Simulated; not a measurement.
**CdSe monolayer: modes against biaxial strain in the plane of the sheet**

Aim: how do the optical modes of CdSe monolayer shift and split under this strain?

Method: DFT PBEsol, scalar-relativistic, plane waves, PAW; PAW set soft_1.

## (1) The structure

The cell holds 2 atoms: 1 Cd and 1 Se. Cell: a = 4.450 Å, b = 4.450 Å, c = 24.400 Å, α = 90.0°, β = 90.0°, γ = 120.0°. Vacuum lies along c. The height across the vacuum is the one that the program set for its solve, not the one typed.

## (2) Relaxation

Harmonic phonons are second derivatives at a point where the forces vanish, and they are wanted at zero stress, so atoms and cell are relaxed first. The program lengthens the typed cell of 20.0 Å along the normal to 24.4 Å, as its cut-off of the electrostatics needs, and moves no atom.

Contents of input.yaml:

```yaml
crystal:
  lattice:
    - [4.45, 0.0, 0.0]
    - [-2.225, 3.85381, 0.0]
    - [0.0, 0.0, 20.0]
  atoms:
    - { symbol: Cd, position: [0.333333, 0.666667, 0.5075] }
    - { symbol: Se, position: [0.666667, 0.333333, 0.4925] }
  periodic: [true, true, false]
kpoints:
  mp_grid: { grid: [9, 9, 1] }
hamiltonian:
  xc: pbesol
  pseudopotentials: { kind: paw, paw: { folder: soft_1 }, xc_functional: pbe }
scf:
  occupations: { method: gaussian, width: 0.02 }
output:
  forces: true
  stress: true
  eigenvalues: true
  write_density: true
  write_potential: true
  elf: true
  volumetric_format: npy
relax:
  adjacent_minimum: "off"
  f_tol: 0.005
  max_steps: 80
  cell: { stress_2d_tol: 0.02 }
```

The run is started by

```console
> dft run input.yaml --threads 4 --pin off --max-ram 16384MiB --backend cpu --events-out ev --progress --plain --runs-dir out
```

Numbers of over 12 decimals in the logs are rounded to 6 here.

Output:

```text
Warning: crystal.periodic: the lattice vector that does not repeat stood 0.000° off the slab's normal, 20.000 Å along it as the deck builds it. The run solves the slab on a vector along the normal, 24.400 Å long, with every atom where it was (on the deck's vector they left 19.70 Å outside them, and the widest stretch free of ions among them is 0.30 Å). A fractional position that the run reports is one of the run's ce [...]
Warning: the atoms were moved onto the symmetric positions of the space group found under crystal.symmetry.tolerance 1.0e-5 (fractional; no operation is sought that the atoms, as they stand in a round, miss by more than twice it, and no atom is moved by as much as it), and the run uses the moved positions. Before a round's move an operation carried an atom to 4.45e-6 Å from where it should land, the largest such dist [...]
crystal.periodic: the lattice vector that does not repeat stood 0.000° off the slab's normal, 20.000 Å along it as the deck builds it. The run solves the slab on a vector along the normal, 24.400 Å long, with every atom where it was (on the deck's vector they left 19.70 Å outside them, and the widest stretch free of ions among them is 0.30 Å). A fractional position that the run reports is one of the run's cell, which [...]
Engine: dft, aarch64-unknown-linux-gnu
Pseudopotentials: kind: paw
Pseudopotential: Cd, paw, valence charge 20, recommended cutoff 420 eV (normal), soft_1/Cd.paw
Pseudopotential: Se, paw, valence charge 16, recommended cutoff 420 eV (normal), soft_1/Se.paw
Functional definition: PBEsol
  exchange = pbesol_x
  correlation = pbesol_c
Crystal: 2 atoms, lattice volume = 418.447 Å³
Basis set: ecut = 420 eV, 8235 PW (Γ), exchange–correlation on 60×60×360 points (8 copies of the dense FFT grid, shifted against one another)
Bands: 22, of which v1, the nominal top of the filled ones, is band 18 counted from 1 (17 counted from 0)
Symmetry: 6 space group operations
Space group: P3m1 (ITA 156), of the structure as read, at distance tolerance 7.5e-5 Å
k-points: 12 of 81 (time reversal used)
Non-local potential: Cd, projectors of the file, l = 0: 3, l = 1: 2, l = 2: 2, l = 3: 1
Non-local potential: Se, projectors of the file, l = 0: 2, l = 1: 2, l = 2: 3, l = 3: 1
PAW form: soft (Blöchl's): semilocal exchange-correlation on the pseudo side does not see the compensation charge
PAW frozen core: Cd, regenerated for the run's functional, and the local potential with it (the file was generated under x = pbe(κ = 0.804, μ = 0.219515), c = pbe(β = 0.066725))
PAW frozen core: Se, regenerated for the run's functional, and the local potential with it (the file was generated under x = pbe(κ = 0.804, μ = 0.219515), c = pbe(β = 0.066725))
PAW one-centre angular grid: Cd, 590 points (default); XC on 64 Gauss nodes
PAW one-centre angular grid: Se, 590 points (default); XC on 64 Gauss nodes
Initial density: superposition of atomic densities (neutral atoms: chi_scale 0, normalization atom)
Initial wavefunctions: pseudopotential atomic-orbital guess
Functional: x = pbesol(κ = 0.804, μ = 0.123457), c = pbesol(β = 0.046)
SCF iter   1: F=—  HF=-13609.411735 eV  |F-HF|=—  |Δ(HF+E_count)|=         —  Δρ=1.35e-2  dr2=1.88e0  ethr=3.10e-3  ⟨swp⟩=12.7  Hψ=1791  notcnv=0
preconditioner: auto → Resta (q_TF=auto, 1.813 Å⁻¹)  ε∞=1.5  [insulator: Δε(μ)=1.706 eV  Ē_g=10.782 eV  σ=0.020 eV  W_gap=1.00  n_scr=56 (ndim 8)  ℏωp=7.7 eV  f_vac=0.815  D(μ)=0.00/eV (n_scr^D=0)  ε∞_Penn≈1.5  vacuum switching on, ρ_ref=8.4e-3 e/Å³]
SCF iter   2: F=—  HF=-13608.867150 eV  |F-HF|=—  |Δ(HF+E_count)|=   5.45e-1  Δρ=6.18e-3  dr2=1.81e-1  ethr=3.10e-3  ⟨swp⟩=4.2  Hψ=638  notcnv=0
SCF iter   3: F=—  HF=-13608.818063 eV  |F-HF|=—  |Δ(HF+E_count)|=   4.91e-2  Δρ=2.45e-3  dr2=3.33e-2  ethr=5.02e-4  ⟨swp⟩=4.0  Hψ=692  notcnv=0
SCF iter   4: F=—  HF=-13608.815207 eV  |F-HF|=—  |Δ(HF+E_count)|=   2.86e-3  Δρ=9.67e-4  dr2=7.53e-3  ethr=9.24e-5  ⟨swp⟩=4.0  Hψ=541  notcnv=0
SCF iter   5: F=—  HF=-13608.813718 eV  |F-HF|=—  |Δ(HF+E_count)|=   1.49e-3  Δρ=3.11e-4  dr2=3.11e-4  ethr=2.09e-5  ⟨swp⟩=3.9  Hψ=594  notcnv=0
SCF iter   6: F=—  HF=-13608.813827 eV  |F-HF|=—  |Δ(HF+E_count)|=   1.09e-4  Δρ=8.06e-5  dr2=2.23e-5  ethr=8.65e-7  ⟨swp⟩=2.4  Hψ=586  notcnv=0
SCF iter   7: F=—  HF=-13608.813831 eV  |F-HF|=—  |Δ(HF+E_count)|=   3.51e-6  Δρ=2.99e-5  dr2=3.27e-6  ethr=6.20e-8  ⟨swp⟩=2.9  Hψ=529  notcnv=0
SCF iter   8: F=—  HF=-13608.813834 eV  |F-HF|=—  |Δ(HF+E_count)|=   2.96e-6  Δρ=5.72e-6  dr2=8.45e-8  ethr=2.78e-10  ⟨swp⟩=17.2  Hψ=2855  notcnv=0
SCF iter   9: F=-13608.813834 eV  HF=-13608.813834 eV  |F-HF|=4.02e-9  |Δ(HF+E_count)|=   4.41e-8  Δρ=9.35e-7  dr2=3.66e-9  ethr=2.35e-10  ⟨swp⟩=14.2  Hψ=2123  notcnv=0
SCF 1 converged in 9 iterations: F = -13608.813834 eV  dr2 = 3.66e-9
  greatest PAW one-centre occupation: 1.000 electrons in one spin orbital (limit 2), on the Cd atom at site 0 (counted from 0), in its partial waves of l = 0
relax step   1: F+E_penalty+E_count = -13608.81383360 eV  Δ(F+E_penalty+E_count) = +0.000e0 eV  max|allowed force component| = 7.854e-2 eV/Å  Δτ_max = 0.0000 Å  P = -1.252 N/m  Ω = 418.447 Å³  fix = [c, alpha, beta]  reactions: c -0.000 N/m  (9 SCF iters, dr2 threshold 1.00e-7 eV, accepted)
Crystal: 2 atoms, lattice volume = 406.988 Å³
Basis set: ecut = 420 eV, 8031 PW (Γ), exchange–correlation on 60×60×360 points (8 copies of the dense FFT grid, shifted against one another)
Initial density: handed on by an earlier stage of this run
Initial wavefunctions: those handed on with the density
iter 1 solved again at ethr=4.98e-6 eV; its pass at ethr=3.10e-3 eV (dr2=1.79e-3 eV) is discarded
SCF iter   1: F=—  HF=-13608.840099 eV  |F-HF|=—  |Δ(HF+E_count)|=         —  Δρ=5.39e-4  dr2=1.84e-3  ethr=4.98e-6  ⟨swp⟩=3.3  Hψ=1863  notcnv=0
preconditioner: auto → Resta (q_TF=auto, 1.821 Å⁻¹)  ε∞=1.5  [insulator: Δε(μ)=1.218 eV  Ē_g=11.255 eV  σ=0.020 eV  W_gap=1.00  n_scr=44 (ndim 8)  ℏωp=7.8 eV  f_vac=0.821  D(μ)=0.00/eV (n_scr^D=0)  ε∞_Penn≈1.5  vacuum switching on, ρ_ref=9.2e-3 e/Å³]
SCF iter   2: F=—  HF=-13608.839595 eV  |F-HF|=—  |Δ(HF+E_count)|=   5.04e-4  Δρ=1.72e-4  dr2=9.89e-5  ethr=4.98e-6  ⟨swp⟩=2.0  Hψ=415  notcnv=0
SCF iter   3: F=—  HF=-13608.839561 eV  |F-HF|=—  |Δ(HF+E_count)|=   3.43e-5  Δρ=8.37e-5  dr2=2.64e-5  ethr=2.75e-7  ⟨swp⟩=3.1  Hψ=542  notcnv=0
SCF iter   4: F=—  HF=-13608.839563 eV  |F-HF|=—  |Δ(HF+E_count)|=   2.09e-6  Δρ=1.78e-5  dr2=2.08e-6  ethr=7.33e-8  ⟨swp⟩=2.5  Hψ=383  notcnv=0
SCF iter   5: F=—  HF=-13608.839563 eV  |F-HF|=—  |Δ(HF+E_count)|=   6.07e-7  Δρ=7.25e-6  dr2=6.79e-7  ethr=5.77e-9  ⟨swp⟩=3.0  Hψ=464  notcnv=0
SCF iter   6: F=-13608.839563 eV  HF=-13608.839563 eV  |F-HF|=4.14e-8  |Δ(HF+E_count)|=   2.66e-8  Δρ=2.76e-6  dr2=2.80e-8  ethr=5.56e-10  ⟨swp⟩=14.2  Hψ=2498  notcnv=0
SCF 2 converged in 6 iterations: F = -13608.839563 eV  dr2 = 2.80e-8
relax step   2: F+E_penalty+E_count = -13608.83956339 eV  Δ(F+E_penalty+E_count) = -2.573e-2 eV  max|allowed force component| = 1.440e-2 eV/Å  Δτ_max = 0.0133 Å  P = -0.377 N/m  Ω = 406.988 Å³  energy of the carried Pulay correction = +1.712e-4 eV  fix = [c, alpha, beta]  reactions: c -0.000 N/m  (6 SCF iters, dr2 threshold 2.00e-7 eV, accepted)
Crystal: 2 atoms, lattice volume = 402.125 Å³
Basis set: ecut = 420 eV, 7935 PW (Γ), exchange–correlation on 60×60×360 points (8 copies of the dense FFT grid, shifted against one another)
iter 1 solved again at ethr=1.06e-6 eV; its pass at ethr=3.10e-3 eV (dr2=3.82e-4 eV) is discarded
SCF iter   1: F=—  HF=-13608.841872 eV  |F-HF|=—  |Δ(HF+E_count)|=         —  Δρ=2.28e-4  dr2=3.22e-4  ethr=1.06e-6  ⟨swp⟩=3.2  Hψ=1828  notcnv=0
preconditioner: auto → Resta (q_TF=auto, 1.825 Å⁻¹)  ε∞=1.5  [insulator: Δε(μ)=1.243 eV  Ē_g=11.314 eV  σ=0.020 eV  W_gap=1.00  n_scr=44 (ndim 8)  ℏωp=7.9 eV  f_vac=0.822  D(μ)=0.00/eV (n_scr^D=0)  ε∞_Penn≈1.5  vacuum switching on, ρ_ref=9.3e-3 e/Å³]
SCF iter   2: F=—  HF=-13608.841787 eV  |F-HF|=—  |Δ(HF+E_count)|=   8.52e-5  Δρ=7.22e-5  dr2=2.55e-5  ethr=8.96e-7  ⟨swp⟩=2.1  Hψ=392  notcnv=0
SCF iter   3: F=—  HF=-13608.841790 eV  |F-HF|=—  |Δ(HF+E_count)|=   2.51e-6  Δρ=3.52e-5  dr2=6.45e-6  ethr=7.08e-8  ⟨swp⟩=2.8  Hψ=505  notcnv=0
SCF iter   4: F=—  HF=-13608.841790 eV  |F-HF|=—  |Δ(HF+E_count)|=   9.35e-8  Δρ=1.32e-5  dr2=1.67e-6  ethr=1.79e-8  ⟨swp⟩=2.4  Hψ=384  notcnv=0
SCF iter   5: F=-13608.841790 eV  HF=-13608.841789 eV  |F-HF|=8.45e-8  |Δ(HF+E_count)|=   1.22e-7  Δρ=3.28e-6  dr2=6.26e-8  ethr=5.56e-10  ⟨swp⟩=14.2  Hψ=2700  notcnv=0
SCF 3 converged in 5 iterations: F = -13608.841790 eV  dr2 = 6.26e-8
relax step   3: F+E_penalty+E_count = -13608.84178953 eV  Δ(F+E_penalty+E_count) = -2.226e-3 eV  max|allowed force component| = 1.034e-2 eV/Å  Δτ_max = 0.0017 Å  P = +0.038 N/m  Ω = 402.125 Å³  energy of the carried Pulay correction = +2.461e-4 eV  fix = [c, alpha, beta]  reactions: c +0.000 N/m  (5 SCF iters, dr2 threshold 2.00e-7 eV, accepted)
[...]
relax step   4: F+E_penalty+E_count = -13608.84190084 eV  Δ(F+E_penalty+E_count) = -1.113e-4 eV  max|allowed force component| = 4.999e-3 eV/Å  Δτ_max = 0.0200 Å  P = -0.003 N/m  Ω = 401.634 Å³  energy of the carried Pulay correction = +2.537e-4 eV  fix = [c, alpha, beta]  reactions: c -0.000 N/m  (7 SCF iters, dr2 threshold 6.68e-9 eV, accepted)
[...]
relax step   5: F+E_penalty+E_count = -13608.84192650 eV  Δ(F+E_penalty+E_count) = -2.566e-5 eV  max|allowed force component| = 7.149e-4 eV/Å  Δτ_max = 0.0075 Å  P = +0.001 N/m  Ω = 401.961 Å³  energy of the carried Pulay correction = +2.486e-4 eV  fix = [c, alpha, beta]  reactions: c +0.000 N/m  (9 SCF iters, accepted)
Initial wavefunctions: pseudopotential atomic-orbital guess (no wavefunctions were taken with the density)
iter 1 solved again at ethr=1.95e-7 eV; its pass at ethr=3.10e-3 eV (dr2=7.02e-5 eV) is discarded
SCF iter   1: F=—  HF=-13608.841653 eV  |F-HF|=—  |Δ(HF+E_count)|=         —  Δρ=1.88e-5  dr2=2.55e-7  ethr=1.95e-7  ⟨swp⟩=5.5  Hψ=2830  notcnv=0
preconditioner: auto → Resta (q_TF=auto, 1.825 Å⁻¹)  ε∞=1.5  [insulator: Δε(μ)=1.247 eV  Ē_g=11.300 eV  σ=0.020 eV  W_gap=1.00  n_scr=44 (ndim 8)  ℏωp=7.9 eV  f_vac=0.822  D(μ)=0.00/eV (n_scr^D=0)  ε∞_Penn≈1.5  vacuum switching on, ρ_ref=9.3e-3 e/Å³]
SCF iter   2: F=—  HF=-13608.841663 eV  |F-HF|=—  |Δ(HF+E_count)|=   9.93e-6  Δρ=8.77e-6  dr2=8.57e-8  ethr=7.09e-10  ⟨swp⟩=3.2  Hψ=580  notcnv=0
SCF iter   3: F=—  HF=-13608.841663 eV  |F-HF|=—  |Δ(HF+E_count)|=   5.27e-8  Δρ=3.10e-6  dr2=9.67e-9  ethr=2.38e-10  ⟨swp⟩=2.8  Hψ=405  notcnv=0
SCF iter   4: F=—  HF=-13608.841663 eV  |F-HF|=—  |Δ(HF+E_count)|=   3.93e-9  Δρ=4.58e-7  dr2=3.78e-10  ethr=2.69e-11  ⟨swp⟩=2.8  Hψ=543  notcnv=0
SCF iter   5: F=—  HF=-13608.841663 eV  |F-HF|=—  |Δ(HF+E_count)|=  2.36e-10  Δρ=1.60e-7  dr2=5.53e-11  ethr=1.05e-12  ⟨swp⟩=2.9  Hψ=487  notcnv=0
SCF iter   6: F=—  HF=-13608.841663 eV  |F-HF|=—  |Δ(HF+E_count)|=  2.00e-11  Δρ=4.54e-8  dr2=1.24e-11  ethr=1.00e-12  ⟨swp⟩=1.9  Hψ=288  notcnv=0
SCF iter   7: F=-13608.841663 eV  HF=-13608.841663 eV  |F-HF|=1.46e-11  |Δ(HF+E_count)|=  3.09e-11  Δρ=1.45e-8  dr2=5.82e-13  ethr=1.00e-12  ⟨swp⟩=10.8  Hψ=1526  notcnv=0
SCF 6 converged in 7 iterations: F = -13608.841663 eV  dr2 = 5.82e-13
relax step   6: F+E_penalty+E_count = -13608.84166263 eV  Δ(F+E_penalty+E_count) = +2.639e-4 eV  max|allowed force component| = 7.369e-4 eV/Å  Δτ_max = 0.0000 Å  P = +0.002 N/m  Ω = 401.961 Å³  fix = [c, alpha, beta]  reactions: c +0.000 N/m  stress off target by 1.83e-3 N/m on what of the cell is left free  SCF on the basis re-selected at this cell (its energy is not comparable with the rows above)  (7 SCF iters)
basis re-selected at this cell: Δ(F+E_penalty+E_count) = +2.639e-4 eV, ΔP = +0.000 N/m vs the last step (what re-selecting the basis moved, of the pressure what is left beyond the Pulay correction that the steps carried, after the strain that the cell walked since its last selection, with what the two solves' SCF thresholds leave and, on support functions, any second-order correction that the steps lacked; it is no m [...]
WARN: The output density's exchange-correlation potential varies sharply where the density is thin. Do not read a vacuum level from v_tot or v_xc, or from such a field of the output density. On a cell that repeats whose density bears no net charge and no dipole along the vacuum's axis use v_es (v_loc + v_h of the components); under efield.dipole_correction with no amplitude use v_es + v_field, which holds any externa [...]
SCF converged after 7 iterations
Free energy (F): -13608.841663 eV
Harris-Foulkes:  -13608.841663 eV  (|F-HF|=1.46e-11)
Internal energy: -13608.841663 eV  (E = F + TS)
E sigma→0 (E₀):  -13608.841663 eV
Fermi energy:    -5.078687 eV
--- Per-component energies (eV) ---
  E_band       = -1353.697174
  E_kinetic    = 551.137314
  E_local      = -45431.198258  (includes V_loc(G=0)·N_el)
  E_nonlocal   = -229.854225
  E_hartree    = 22393.535554
  E_xc         = -239.257449
  E_vxc        = -284.863127  (∫ρ·V_xc dr)
  E_paw        = -6115.987113  (= ΣΔE_a)
  E_vpaw       = -745.989973  (= ΣTr[D̂ρ^β])
  E_aug_tail   = -0.000042  (compensation charges beyond the density's cutoff)
  E_ewald      = 15461.432142
  E_core_change = 1.350413  (= ΣΔE_core)
  E_smearing   = -0.000000  (= −TS)
  E_closure    = 0.000000  (closes the sum)
  Σ components = -13608.841663   (vs F -13608.841663, Δ=0.00e0)
--- Forces (eV/Å), atoms counted from 1 ---
  atom   1  Cd     0.00000000    -0.00000000     0.00073691
  atom   2  Se    -0.00000000     0.00000000    -0.00073696
  max |Σ_I F_I| component: 5.66e-8 eV/Å
--- 2D stress c σ (N/m, compression-positive) ---
        0.001827       0.000000       0.000000
        0.000000       0.001827       0.000000
        0.000000       0.000000       0.000000
  P = ½ c Tr σ = 0.0018 N/m
--- Band table (eV; the first three rows and the last of 12) ---
  k-point 0: bands = [... 14 lower, -12.9371, -7.0167, -5.7023, -5.7023, -4.4553, -0.9211 (-0.9227°), -0.0636, 0.1966]
  k-point 1: bands = [... 14 lower, -12.9247, -6.9879, -6.4847, -5.8849, -3.6824, -0.8395 (-0.8407°), -0.0068, 0.2903]
  k-point 2: bands = [... 14 lower, -12.8924, -7.8144, -6.5945, -6.3016, -2.8167, -0.8227 (-0.8227°), 0.0858, 0.4684]
  k-point 11: bands = [... 14 lower, -12.6567, -9.3499, -8.1491, -5.8309, -1.6999, 0.0046, 1.0235, 1.6904]
  ° read free of the cell's end (the report's vacuum.weakly_bound_levels)
--- Relaxed structure (5 steps of the walk, 5 accepted, 1 SCFs on fresh bases) ---
  F+E_penalty+E_count = -13608.84166263 eV   max|allowed force component| = 7.369e-4 eV/Å   (the final SCF, on the basis selected at the relaxed cell)
  cell:  # Å, volume = 401.9607 Å³
    - [4.361457, 0.0, 0]
    - [-2.180728, 3.777132, 0]
    - [0, 0, 24.4]
  atoms:
    - { symbol: Cd, position: [0.333333, 0.666667, 0.415883] }
    - { symbol: Se, position: [0.666667, 0.333333, 0.403789] }
```

Elapsed: 23 s, on 4 threads of Arm Neoverse V1, shared host; peak memory 0.71 GiB; 86 s of CPU time.

The steps of the relaxation:

```
step  energy less that of the first step (eV)  largest force component (eV/Å)  volume (Å³)
   1                                   0.0000                          0.0785       418.45
   2                                  -0.0257                          0.0144       406.99
   3                                  -0.0280                          0.0103       402.13
   4                                  -0.0281                          0.0050       401.63
   5                                  -0.0281                          0.0007       401.96
  6*                                  -0.0278                          0.0007       401.96
```

Relaxation steps marked * repeat the geometry before them on a plane-wave basis chosen anew for their cell, so energy and pressure can jump there.

The run keeps the 6 symmetry operations that it works with, so distortions that break them were not tested.

```
cell as run  before  after  change
      a (Å)   4.450  4.361  -2.0 %
      b (Å)   4.450  4.361  -2.0 %
```

Final coordinates:

```xyz
2
Lattice="4.3615 0.0000 0.0000 -2.1807 3.7771 0.0000 0.0000 0.0000 24.4000" Properties=species:S:1:pos:R:3
Cd    0.0000    2.5181   10.1475
Se    2.1807    1.2590    9.8525
```

This step gave:

| Item | Value |
| --- | --- |
| gap on the k-mesh | 1.247 eV |
| area per atom | 8.237 Å² |

Electrostatic potential energy in the ac plane at fractional y = 0.333, with atoms of Se within 0.2 Å of it. With pseudopotentials it is smooth inside the atoms' cores, unlike the true potential.

Values in eV, 24 rows by 14 columns, each cell a mean:
```
 0.3  0.3  0.3  0.3  0.3  0.3  0.3  0.3  0.3  0.3  0.3  0.3  0.3  0.3
 0.2  0.2  0.2  0.2  0.2  0.2  0.2  0.2  0.2  0.2  0.2  0.2  0.2  0.2
-0.2 -0.2 -0.2 -0.2 -0.2 -0.2 -0.2 -0.2 -0.2 -0.2 -0.2 -0.2 -0.2 -0.2
-0.3 -0.3 -0.3 -0.3 -0.3 -0.3 -0.3 -0.3 -0.3 -0.3 -0.3 -0.3 -0.3 -0.3
-0.3 -0.3 -0.3 -0.3 -0.3 -0.3 -0.3 -0.3 -0.3 -0.3 -0.3 -0.3 -0.3 -0.3
-0.3 -0.3 -0.3 -0.3 -0.3 -0.3 -0.3 -0.3 -0.3 -0.3 -0.3 -0.3 -0.3 -0.3
-0.3 -0.3 -0.3 -0.3 -0.3 -0.3 -0.3 -0.3 -0.3 -0.3 -0.3 -0.3 -0.3 -0.3
-0.3 -0.3 -0.3 -0.3 -0.3 -0.3 -0.3 -0.3 -0.3 -0.3 -0.3 -0.3 -0.3 -0.3
-0.3 -0.3 -0.3 -0.3 -0.3 -0.3 -0.3 -0.3 -0.3 -0.3 -0.3 -0.3 -0.3 -0.3
-0.3 -0.3 -0.3 -0.3 -0.3 -0.3 -0.3 -0.3 -0.3 -0.3 -0.3 -0.3 -0.3 -0.3
-0.3 -0.3 -0.3 -0.3 -0.3 -0.3 -0.3 -0.3 -0.2 -0.2 -0.2 -0.3 -0.3 -0.3
-0.4 -0.4 -0.5 -0.5 -0.4 -0.3 -0.2 -0.1  0.0  0.0  0.0 -0.1 -0.2 -0.3
-0.9 -1.2 -1.4 -1.3 -1.0 -0.6 -0.4 -0.3 -0.4 -0.5 -0.4 -0.3 -0.3 -0.5
-3.3 -4.0 -4.7 -4.4 -3.6 -3.5 -5.0 -6.8 -7.1 -5.9 -7.0 -7.0 -5.6 -3.8
-3.3 -3.6 -4.1 -3.9 -3.4 -4.5 -7.2 -8.1 -5.5 -3.4 -4.4 -8.1 -7.7 -5.3
-0.5 -0.6 -0.7 -0.7 -0.5 -0.5 -0.9 -2.1 -3.0 -3.5 -3.2 -2.4 -1.2 -0.6
 0.2  0.2  0.1  0.1  0.2  0.3  0.4  0.4  0.4  0.4  0.4  0.4  0.4  0.3
 0.3  0.3  0.3  0.3  0.3  0.3  0.3  0.4  0.4  0.4  0.4  0.4  0.3  0.3
 0.3  0.3  0.3  0.3  0.3  0.3  0.3  0.3  0.3  0.3  0.3  0.3  0.3  0.3
 0.3  0.3  0.3  0.3  0.3  0.3  0.3  0.3  0.3  0.3  0.3  0.3  0.3  0.3
 0.3  0.3  0.3  0.3  0.3  0.3  0.3  0.3  0.3  0.3  0.3  0.3  0.3  0.3
 0.3  0.3  0.3  0.3  0.3  0.3  0.3  0.3  0.3  0.3  0.3  0.3  0.3  0.3
 0.3  0.3  0.3  0.3  0.3  0.3  0.3  0.3  0.3  0.3  0.3  0.3  0.3  0.3
 0.3  0.3  0.3  0.3  0.3  0.3  0.3  0.3  0.3  0.3  0.3  0.3  0.3  0.3
```
Columns run along a (4.4 Å; values clipped at the 3rd and 97th percentile), rows up along c (24.4 Å). Atoms in or near the plane, at fractional coordinates: Se at (0.67, 0.40).

Valence density in the ac plane at fractional y = 0.333, with atoms of Se within 0.2 Å of it. It is the smooth field of the valence electrons, not physical close to the nuclei.

Ten steps, logarithmic in the rise over the least value, from '_' (0 e/Å³) to '@' (23 e/Å³), each cell a mean:
```
____________________________
____________________________
____________________________
____________________________
____________________________
____________________________
____________________________
____________________________
____________________________
____________________________
____________________________
____________________________
____________________________
..__..__......::++**++--::..
..______....::==##@@%%++::..
______________..........____
____________________________
____________________________
____________________________
____________________________
____________________________
____________________________
____________________________
____________________________
```
Columns run along a (4.4 Å), rows up along c (24.4 Å). Atoms in or near the plane, at fractional coordinates: Se at (0.67, 0.40).

[end of part 1 of 3]

[Logs are printed without paths, hosts, clocks, repeated set-up lines and the standing remarks that a program may print on its own settings, such as how far it seeks lower states.]

[Hosts, paths, dates, database ids (printed as entryN), source tags and the programs' standing remarks are cut or masked in the printed files.]
